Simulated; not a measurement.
The W2NCl2 MXene monolayer under a gate. The cell holds 5 atoms: 2 Cl, 2 W and 1 N. Cell: a = 2.923 Å, b = 2.923 Å, c = 42.500 Å, α = 90.0°, β = 90.0°, γ = 120.0°. Vacuum lies along c. The calculation used plane-wave DFT, PBE-D3(BJ), built-in PAW (and 1 further level or step), with cutoff 420 eV, 54×54×1 k-mesh, Fermi-Dirac occupations, smearing width 0.02585 eV, 1 layers, stack W2NCl2 MXene monolayer, gates one, above, added electrons 0, PAW set soft 2, distance from the layer to a gate 4.5 Å in one of its runs. The gap with uncharged gates is none and the gate voltage at 6×10¹³ holes per cm² is -3.96 V. The gate voltage at 11×10¹³ electrons per cm² is +6.97 V and the total capacitance near 9×10¹³ electrons per cm² are 2.59 µF/cm². It took 11 runs, 19 min in all on 4 threads of Arm Neoverse V1, shared host (the runs of this entry). Putting 11×10¹³ electrons per cm² on the layer takes +6.97 V on the gate; how far the Fermi level moves against the bands is taken for single layers without spin and with an even electron count alone. Plates 4.5 Å apart would give 1.97 µF/cm² in vacuum; the computed total runs from 2.4 to 2.59 µF/cm². A value over that of the plates means that the screening charge has its centre outside the outer atoms; a low density of states works the other way. The program's warnings: xc potential rough in thin density. The first relaxation ran with spin and lost its moment, and the later runs have none; other magnetic states were not tried. Spin-orbit coupling is left out, which matters for the bands of elements this heavy. The MXene's terminations sit over the metal atoms of its far layer; the site over carbon or nitrogen, which some compounds prefer, was not run.

```xyz
5
Lattice="2.9227 0.0000 0.0000 -1.4614 2.5312 0.0000 0.0000 0.0000 42.4999" Properties=species:S:1:pos:R:3
Cl    0.0000    1.6874   17.9500
W     1.4614    0.8437   19.8195
N     0.0000    0.0000   21.2499
W     0.0000    1.6874   22.6803
Cl    1.4614    0.8437   24.5499
```

[Logs are printed without paths, hosts, clocks, repeated set-up lines and the standing remarks that a program may print on its own settings, such as how far it seeks lower states.]

[Hosts, paths, dates, database ids (printed as entryN), source tags and the programs' standing remarks are cut or masked in the printed files.]

[Maps of the electrostatic potential energy from the program leave out the sawtooth potential of an applied field or a dipole correction, so their vacuum need not be flat; planar profiles and work functions include it.]
